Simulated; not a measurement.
**Ti2NCl2 MXene monolayer in a perpendicular field**

Aim: how the Ti2NCl2 MXene monolayer screens a field along its normal, and what the field does to its bands. A positive field points along +c.

Calculated with an electronic-structure code; plane-wave DFT, PBE-D3(BJ), built-in PAW (set soft_1); PAW set soft_1.

Report form: the programs' logs are mostly left out.

### Step 1. Starting point

The cell holds 5 atoms: 2 Cl, 2 Ti and 1 N. Cell: a = 3.029 Å, b = 3.029 Å, c = 42.751 Å, α = 90.0°, β = 90.0°, γ = 120.0°. Vacuum lies along c.

### Step 2. Relaxation

The starting cell is a guess, so the in-plane lattice and the atoms are relaxed first, with the slab cut off from its images along the normal.

Input file input.yaml:

```yaml
crystal:
  lattice:
    - [3.02874, 0.0, 0.0]
    - [-1.51437, 2.6229657815, 0.0]
    - [0.0, 0.0, 42.7506662338]
  atoms:
    - { symbol: Cl, position: [0.3333333333, 0.6666666667, 0.4315722216] }
    - { symbol: Ti, position: [0.6666666667, 0.3333333333, 0.4720458132], spin: 1.0 }
    - { symbol: "N", position: [0.0, 0.0, 0.5] }
    - { symbol: Ti, position: [0.3333333333, 0.6666666667, 0.5279541868], spin: 1.0 }
    - { symbol: Cl, position: [0.6666666667, 0.3333333333, 0.5684277784] }
  periodic: [true, true, false]
magnetization:
  spin_polarized: true
kpoints:
  mp_grid: { grid: [12, 12, 1] }
hamiltonian:
  xc: pbe
  dispersion: d3bj
  pseudopotentials: { kind: paw, paw: { folder: soft_1 } }
scf:
  occupations: { method: fermi_dirac, width: 0.05 }
  convergence: { dr2_threshold: 1.0e-09 }
relax:
  f_tol: 0.004
  max_steps: 90
  cell: {}
output:
  write_potential: true
  write_density: true
  volumetric_format: npy
```

Command:

```console
$ dft run input.yaml --threads 2 --pin off --max-ram 3072MiB --backend cpu --events-out ev --progress --plain --runs-dir out
```

Run time: 3.8 min. Hardware: 2 threads of Arm Neoverse N1, shared host; peak memory 0.8 GiB; 7.5 min of CPU time.

Step by step:

```
step  energy less that of the first step (eV)  largest force component (eV/Å)  volume (Å³)
   1                                   0.0000                          1.7123       339.62
   2                                  -0.5017                          0.3137       367.32
   3                                  -0.5310                          0.2806       379.57
   4                                  -0.5357                          0.0318       378.81
   5                                  -0.5359                          0.0067       378.75
   6                                  -0.5359                          0.0002       378.76
  7*                                  -0.5453                          0.0018       378.76
   8                                  -0.5453                          0.0010       379.19
  9*                                  -0.5453                          0.0010       379.19
```

Relaxation steps marked * repeat the geometry before them on a plane-wave basis chosen anew for their cell, so energy and pressure can jump there.

The run keeps the 12 symmetry operations that it works with, so distortions that break them were not tested.

```
cell as run  before  after  change
      a (Å)   3.029  3.200  +5.7 %
      b (Å)   3.029  3.200  +5.7 %
```

The atoms that moved most (Å, along periodic axes as changes of fractional coordinates times the final cell, across vacuum about the mean position):

```
atom     dx     dy      dz  length
 Cl1  0.000  0.000   0.230   0.230
 Cl5  0.000  0.000  -0.230   0.230
 Ti2  0.000  0.000   0.179   0.179
 Ti4  0.000  0.000  -0.179   0.179
```

Final coordinates:

```xyz
5
Lattice="3.2003 0.0000 0.0000 -1.6001 2.7715 0.0000 0.0000 0.0000 42.7507" Properties=species:S:1:pos:R:3
Cl    0.0000    1.8477   18.6796
Ti    1.6001    0.9238   20.3590
N     0.0000    0.0000   21.3753
Ti    0.0000    1.8477   22.3917
Cl    1.6001    0.9238   24.0711
```

This step gave:

```
energy at zero smearing : -7552.1626 eV
```

The lattice constant a goes from 3.029 to 3.200 Å.

### Step 3. Single point, field 0

A sawtooth potential applies the field, turning back in the middle of the vacuum. With the dipole correction the typed value is the field outside the slab. The induced dipole is small, so the SCF threshold is tight.

The cell differs from the one that the last finished run ended in (c 42.751 → 23.391 Å).

Input file input.yaml:

```yaml
crystal:
  lattice:
    - [3.2002881199, 0.0, 0.0]
    - [-1.60014406, 2.7715308113, 0.0]
    - [0.0, 0.0, 23.3914478379]
  atoms:
    - { symbol: Cl, position: [0.3333333333, 0.6666666667, 0.3847560041] }
    - { symbol: Ti, position: [0.6666666667, 0.3333333333, 0.4565507614] }
    - { symbol: "N", position: [0.0, 0.0, 0.5] }
    - { symbol: Ti, position: [0.3333333333, 0.6666666667, 0.5434492386] }
    - { symbol: Cl, position: [0.6666666667, 0.3333333333, 0.6152439959] }
kpoints:
  mp_grid: { grid: [18, 18, 1] }
  band_path:
    path: [[0, 0, 0], [0.5, 0, 0], [0.33333333, 0.33333333, 0], [0, 0, 0]]
    npoints: 16
hamiltonian:
  xc: pbe
  dispersion: d3bj
  pseudopotentials: { kind: paw, paw: { folder: soft_1 } }
scf:
  occupations: { method: fermi_dirac, width: 0.02585 }
  convergence: { dr2_threshold: 1.0e-10 }
efield:
  axis: 3
  dipole_correction: true
  ramp_position: 0.97
  ramp_width: 0.06
  amplitude: 0
output:
  dos: { projected: true, e_range: [-6, 5] }
  write_potential: true
  write_density: true
  volumetric_format: npy
  elf: true
```

The job ended after 36 s (2 threads; peak memory 0.54 GiB; 71 s of CPU time).

This step gave:

- energy at zero smearing: -7552.1683 eV
- work function, upper face: 4.277 eV
- dipole along the normal: 6.21e-8 e·Å

Running mean over a fixed 2.8 Å (it still follows the layers) of the planar mean; the ramp of the sawtooth is left out. Electron's electrostatic potential energy less the Fermi level against z:

z (Å), electron's electrostatic potential energy less the Fermi level (eV) and a bar from the least value:
```
        3        4.3 ##############################
        4        4.3 ##############################
        5        4.3 ##############################
        6        4.3 ##############################
        7        3.6 #############################
        8       -0.5 #####################
        9       -4.6 #############
       10       -9.1 ####
       11      -10.2 ##
       12      -11.2 
       13       -9.5 ###
       14       -6.8 #########
       15       -2.0 ##################
       16        2.2 ##########################
       17        4.2 ##############################
       18        4.3 ##############################
       19        4.3 ##############################
       20        4.3 ##############################
```

The density of states has structure finer than the step of the table below, so its rows give means over 0.25 eV, whole bins alone (the curve runs from -6 to 1.25 eV). Peaks (eV: height): -5.500: 10.4, -5.310: 31.5, -4.760: 12.3, -4.540: 11.6, 0.420: 9.38, 1.170: 7.74.

The density of states by energy, zero at the Fermi level; means over each step:

```
energy (eV)  density of states (states/eV a cell)
      -5.75                                  3.19
      -5.50                                  6.60
      -5.25                                  7.84
      -5.00                                  5.24
      -4.75                                  6.93
      -4.50                                  6.01
      -4.25                                  5.11
      -4.00                                  3.60
      -3.75                                  2.23
      -3.50                                  1.39
      -3.25                                 0.586
      -3.00                                 0.342
      -2.75                                     0
      -2.50                                     0
      -2.25                                 0.106
      -2.00                                  1.00
      -1.75                                  1.17
      -1.50                                  1.41
      -1.25                                  2.13
      -1.00                                  1.31
      -0.75                                 0.866
      -0.50                                  1.23
      -0.25                                  2.07
       0.00                                  1.62
       0.25                                  1.25
       0.50                                  3.33
       0.75                                  2.19
       1.00                                  3.94
```

Projected DOS per atom over height of the atomic layer and energy from the Fermi level. Layers: Cl Ti N Ti Cl from below.

Values in states/eV, 22 rows by 5 columns, each cell a mean:
```
0.17 2.05 0.25 2.05 0.17
0.07 1.03 0.09 1.03 0.07
0.09 1.14 0.06 1.14 0.09
0.06 0.63 0.03 0.63 0.06
0.08 0.87 0.03 0.87 0.08
0.03 0.52 0.02 0.52 0.03
0.04 0.47 0.03 0.47 0.04
0.09 0.79 0.06 0.79 0.09
0.06 0.60 0.04 0.60 0.06
0.04 0.49 0.02 0.49 0.04
0.01 0.16 0.00 0.16 0.01
0.00 0.00 0.00 0.00 0.00
0.04 0.00 0.01 0.00 0.04
0.23 0.02 0.06 0.02 0.23
0.60 0.08 0.08 0.08 0.60
1.09 0.15 0.19 0.15 1.09
1.73 0.30 0.64 0.30 1.73
1.65 0.50 1.95 0.50 1.65
1.90 0.47 1.63 0.47 1.90
1.38 0.61 1.89 0.61 1.38
1.59 0.79 2.05 0.79 1.59
1.02 0.27 0.40 0.27 1.02
```
Columns: height of the atomic layer (Å) from 9 to 14.4 (not evenly spaced); rows upwards: energy from the Fermi level (eV) from -5.96 to 1.24.

Electronic bands along the path, in eV, zero at the Fermi level:

```
  point  band 19  band 20  band 21  band 22  band 23  band 24  band 25  band 26
      Γ    -2.92    -2.92    -0.74    -0.74     0.41     1.22     1.38     1.38
halfway    -3.92    -3.65    -1.54     0.13     0.45     1.16     1.51     1.65
      M    -4.27    -3.99    -2.18     1.06     1.23     1.73     1.78     1.80
halfway    -4.88    -4.54    -1.38     0.60     0.79     1.62     1.92     2.12
      K    -5.26    -4.54    -0.05    -0.05     0.00     1.83     1.83     1.87
halfway    -4.31    -4.20    -1.20    -0.41     1.00     1.29     1.38     1.98
      Γ    -2.92    -2.92    -0.74    -0.74     0.41     1.22     1.38     1.38
```

Valence density in the ca plane at fractional y = 0.333, with atoms of Ti and Cl within 0.2 Å of it. It is the smooth field of the valence electrons, not physical close to the nuclei.

Ten steps, logarithmic in the rise over the least value, from '0' (0 e/Å³) to '9' (11 e/Å³), each cell a mean:
```
00000000000000112223554322222345431000000000
00000000000000011125897422123455553100000000
00000000000000001126998521123554553100000000
00000000000000011125887422123455542100000000
00000000000000122223454322222344431000000000
00000000000000133332222333332222210000000000
00000000000001234432123333332111100000000000
00000000000000123332223333322222210000000000
```
Columns run along c (16.0 Å, from fractional 0.14 to 0.82 of the cell), rows up along a (3.2 Å). Atoms in or near the plane, at fractional coordinates: Ti at (0.46, 0.67), Cl at (0.62, 0.67).

Electrostatic potential energy in the ca plane at fractional y = 0.333, with atoms of Ti and Cl within 0.2 Å of it. With pseudopotentials it is smooth inside the atoms' cores, unlike the true potential.

Ten even steps from '0' (-40 eV) to '9' (6 eV), each cell a mean:
```
99999999999999999886434788888854589999999999
99999999999999999873000478888500048999999999
99999999999999999862000378998400028999999999
99999999999999999873000478888510058999999999
99999999999999999887435788888865689999999999
99999999999999988888888887667889999999999999
99999999999999987788888887557899999999999999
99999999999999988888878887767888999999999999
```
Columns run along c (16.0 Å, from fractional 0.14 to 0.82 of the cell; values clipped at the 3rd and 97th percentile), rows up along a (3.2 Å). Atoms in or near the plane, at fractional coordinates: Ti at (0.46, 0.67), Cl at (0.62, 0.67).

ELF in the ca plane at fractional y = 0.333, with atoms of Ti and Cl within 0.2 Å of it. It is the smooth field of the valence electrons, not physical close to the nuclei.

Values, 5 rows by 16 columns, each cell a mean:
```
0.00 0.00 0.00 0.00 0.00 0.02 0.19 0.32 0.36 0.35 0.22 0.36 0.81 0.79 0.25 0.01
0.00 0.00 0.00 0.00 0.00 0.00 0.02 0.06 0.58 0.56 0.19 0.51 0.52 0.84 0.37 0.02
0.00 0.00 0.00 0.00 0.00 0.02 0.19 0.31 0.38 0.36 0.21 0.36 0.81 0.80 0.26 0.01
0.00 0.00 0.00 0.00 0.00 0.11 0.59 0.74 0.21 0.37 0.27 0.14 0.40 0.27 0.04 0.00
0.00 0.00 0.00 0.00 0.00 0.11 0.61 0.76 0.22 0.39 0.27 0.13 0.37 0.24 0.03 0.00
```
Columns run along c (16.0 Å, from fractional 0.08 to 0.76 of the cell), rows up along a (3.2 Å). Atoms in or near the plane, at fractional coordinates: Ti at (0.46, 0.67), Cl at (0.62, 0.67).

The work function of the upper face is 4.28 eV.

### Step 4. Single point, field 0.1 V/Å

input.yaml, as its differences from that of step 3:

```diff
@@ -26,7 +26,6 @@
   dipole_correction: true
-  ramp_position: 0.97
-  ramp_width: 0.06
-  amplitude: 0
+  ramp_position: 0.9453
+  ramp_width: 0.1094
+  amplitude: 0.1
 output:
-  dos: { projected: true, e_range: [-6, 5] }
   write_potential: true
@@ -34,2 +33 @@
   volumetric_format: npy
-  elf: true
```

The job ended after 35 s (2 threads; peak memory 0.52 GiB; 69 s of CPU time).

The dipole is 0.0332 e·Å.

### Step 5. Atoms held, field -0.1 V/Å

input.yaml, as its differences from that of step 4:

```diff
@@ -28,3 +28,3 @@
   ramp_width: 0.1094
-  amplitude: 0.1
+  amplitude: -0.1
 output:
```

It took 35 s on 2 threads; peak memory 0.52 GiB; 69 s of CPU time.

The dipole is -0.0332 e·Å.

### Step 6. Response, atoms held

This step: plane-wave DFT, PBE-D3(BJ), built-in PAW (set soft_1); response to a field along the normal, atoms held; PAW set soft_1.

The dipoles give the slope, and the difference of two potentials shows where the field is screened.

Numbers from this step:

| Item | Value |
| --- | --- |
| equivalent conductor thickness p/(ε₀AE) | 6.780 Å |
| distance between the outer atoms | 5.391 Å |

Dipole of the cell against applied field:

```
applied field (V/Å)  dipole of the cell (e·Å)
            -0.1000                   -0.0332
             0.0000                    6.2e-8
             0.1000                    0.0332
```

Local field over the applied field, running mean. From the potentials at -0.1 and 0.1 V/Å; running mean over 2.5 Å. Local field over applied field against z:

z (Å), local field over applied field and a bar:
```
     4.09      1.000 ##############################
     4.53      1.000 ##############################
     4.97      0.999 ##############################
     5.26      0.997 ##############################
     5.70      0.992 ##############################
     6.14      0.977 #############################
     6.58      0.941 ############################
     7.02      0.862 ##########################
     7.31      0.782 #######################
     7.75      0.636 ###################
     8.19      0.478 ##############
     8.63      0.332 #########
     9.06      0.223 ######
     9.50      0.150 ###
     9.80      0.118 ##
    10.23      0.091 #
    10.67      0.077 #
    11.11      0.064 #
    11.55      0.046 
    11.84      0.046 
    12.28      0.064 #
    12.72      0.077 #
    13.16      0.091 #
    13.60      0.118 ##
    13.89      0.150 ###
    14.33      0.223 ######
    14.77      0.332 #########
    15.20      0.478 ##############
    15.64      0.636 ###################
    16.08      0.782 #######################
    16.37      0.862 ##########################
    16.81      0.941 ############################
    17.25      0.977 #############################
    17.69      0.992 ##############################
    18.13      0.997 ##############################
    18.42      0.999 ##############################
    18.86      1.000 ##############################
    19.30      1.000 ##############################
```

Electrons, planar mean, per unit field. Induced electron density against z:

z (Å), induced electron density (e/Å³ per V/Å) and a bar from the least value:
```
      4.5    0.00000 ##############
      5.0    0.00001 ##############
      5.5    0.00002 ##############
      6.0    0.00007 ###############
      6.5    0.00022 ###############
      7.0    0.00068 #################
      7.5    0.00188 ######################
      8.0    0.00365 ##############################
      8.5    0.00281 ##########################
      9.0    0.00109 ###################
      9.5   -0.00049 ############
     10.0   -0.00111 ##########
     10.5    0.00144 #####################
     11.0    0.00071 #################
     11.5    0.00012 ###############
     12.0   -0.00024 #############
     12.5   -0.00111 ##########
     13.0   -0.00085 ###########
     13.5    0.00134 ####################
     14.0    0.00002 ##############
     14.5   -0.00131 #########
     15.0   -0.00332 
     15.5   -0.00334 
     16.0   -0.00154 ########
     16.5   -0.00054 ############
     17.0   -0.00017 ##############
     17.5   -0.00005 ##############
     18.0   -0.00001 ##############
     18.5    0.00000 ##############
     19.0    0.00000 ##############
```

By hand: between -0.1 and 0.1 V/Å the dipole changes by 0.06647 e·Å, a slope of 0.3323 e·Å²/V. A perfect conductor of thickness t has p = ε₀AEt, so t = 180.95 × 0.3323 / 8.870 = 6.78 Å (e/ε₀ = 180.95 V·Å, A in Å²).

The induced dipole is that of a conductor 6.78 Å thick.

### Step 7. Outcome

| Property | Result |
| --- | --- |
| gap without field | none |
| work function, upper face | 4.28 eV |
| equivalent conductor thickness, atoms held | 6.78 Å |

What this shows: The induced dipole equals that of a perfect conductor 6.78 Å thick, while the outer atoms lie 5.39 Å apart. There is no gap over 0.03 eV, with or without the field. The first relaxation ran with spin and lost its moment, and the later runs have none; other magnetic states were not tried. The MXene's terminations sit over the metal atoms of its far layer; the site over carbon or nitrogen, which some compounds prefer, was not run.

[Logs are printed without paths, hosts, clocks, repeated set-up lines and the standing remarks that a program may print on its own settings, such as how far it seeks lower states.]

[Hosts, paths, dates, database ids (printed as entryN), source tags and the programs' standing remarks are cut or masked in the printed files.]

[Maps of the electrostatic potential energy from the program leave out the sawtooth potential of an applied field or a dipole correction, so their vacuum need not be flat; planar profiles and work functions include it.]

[The density of states shown here was stored with 400 of the rows of the run's finer table, so its peaks can read low, often by over a quarter, or be missed, and its means over a window can be off by a tenth or more.]
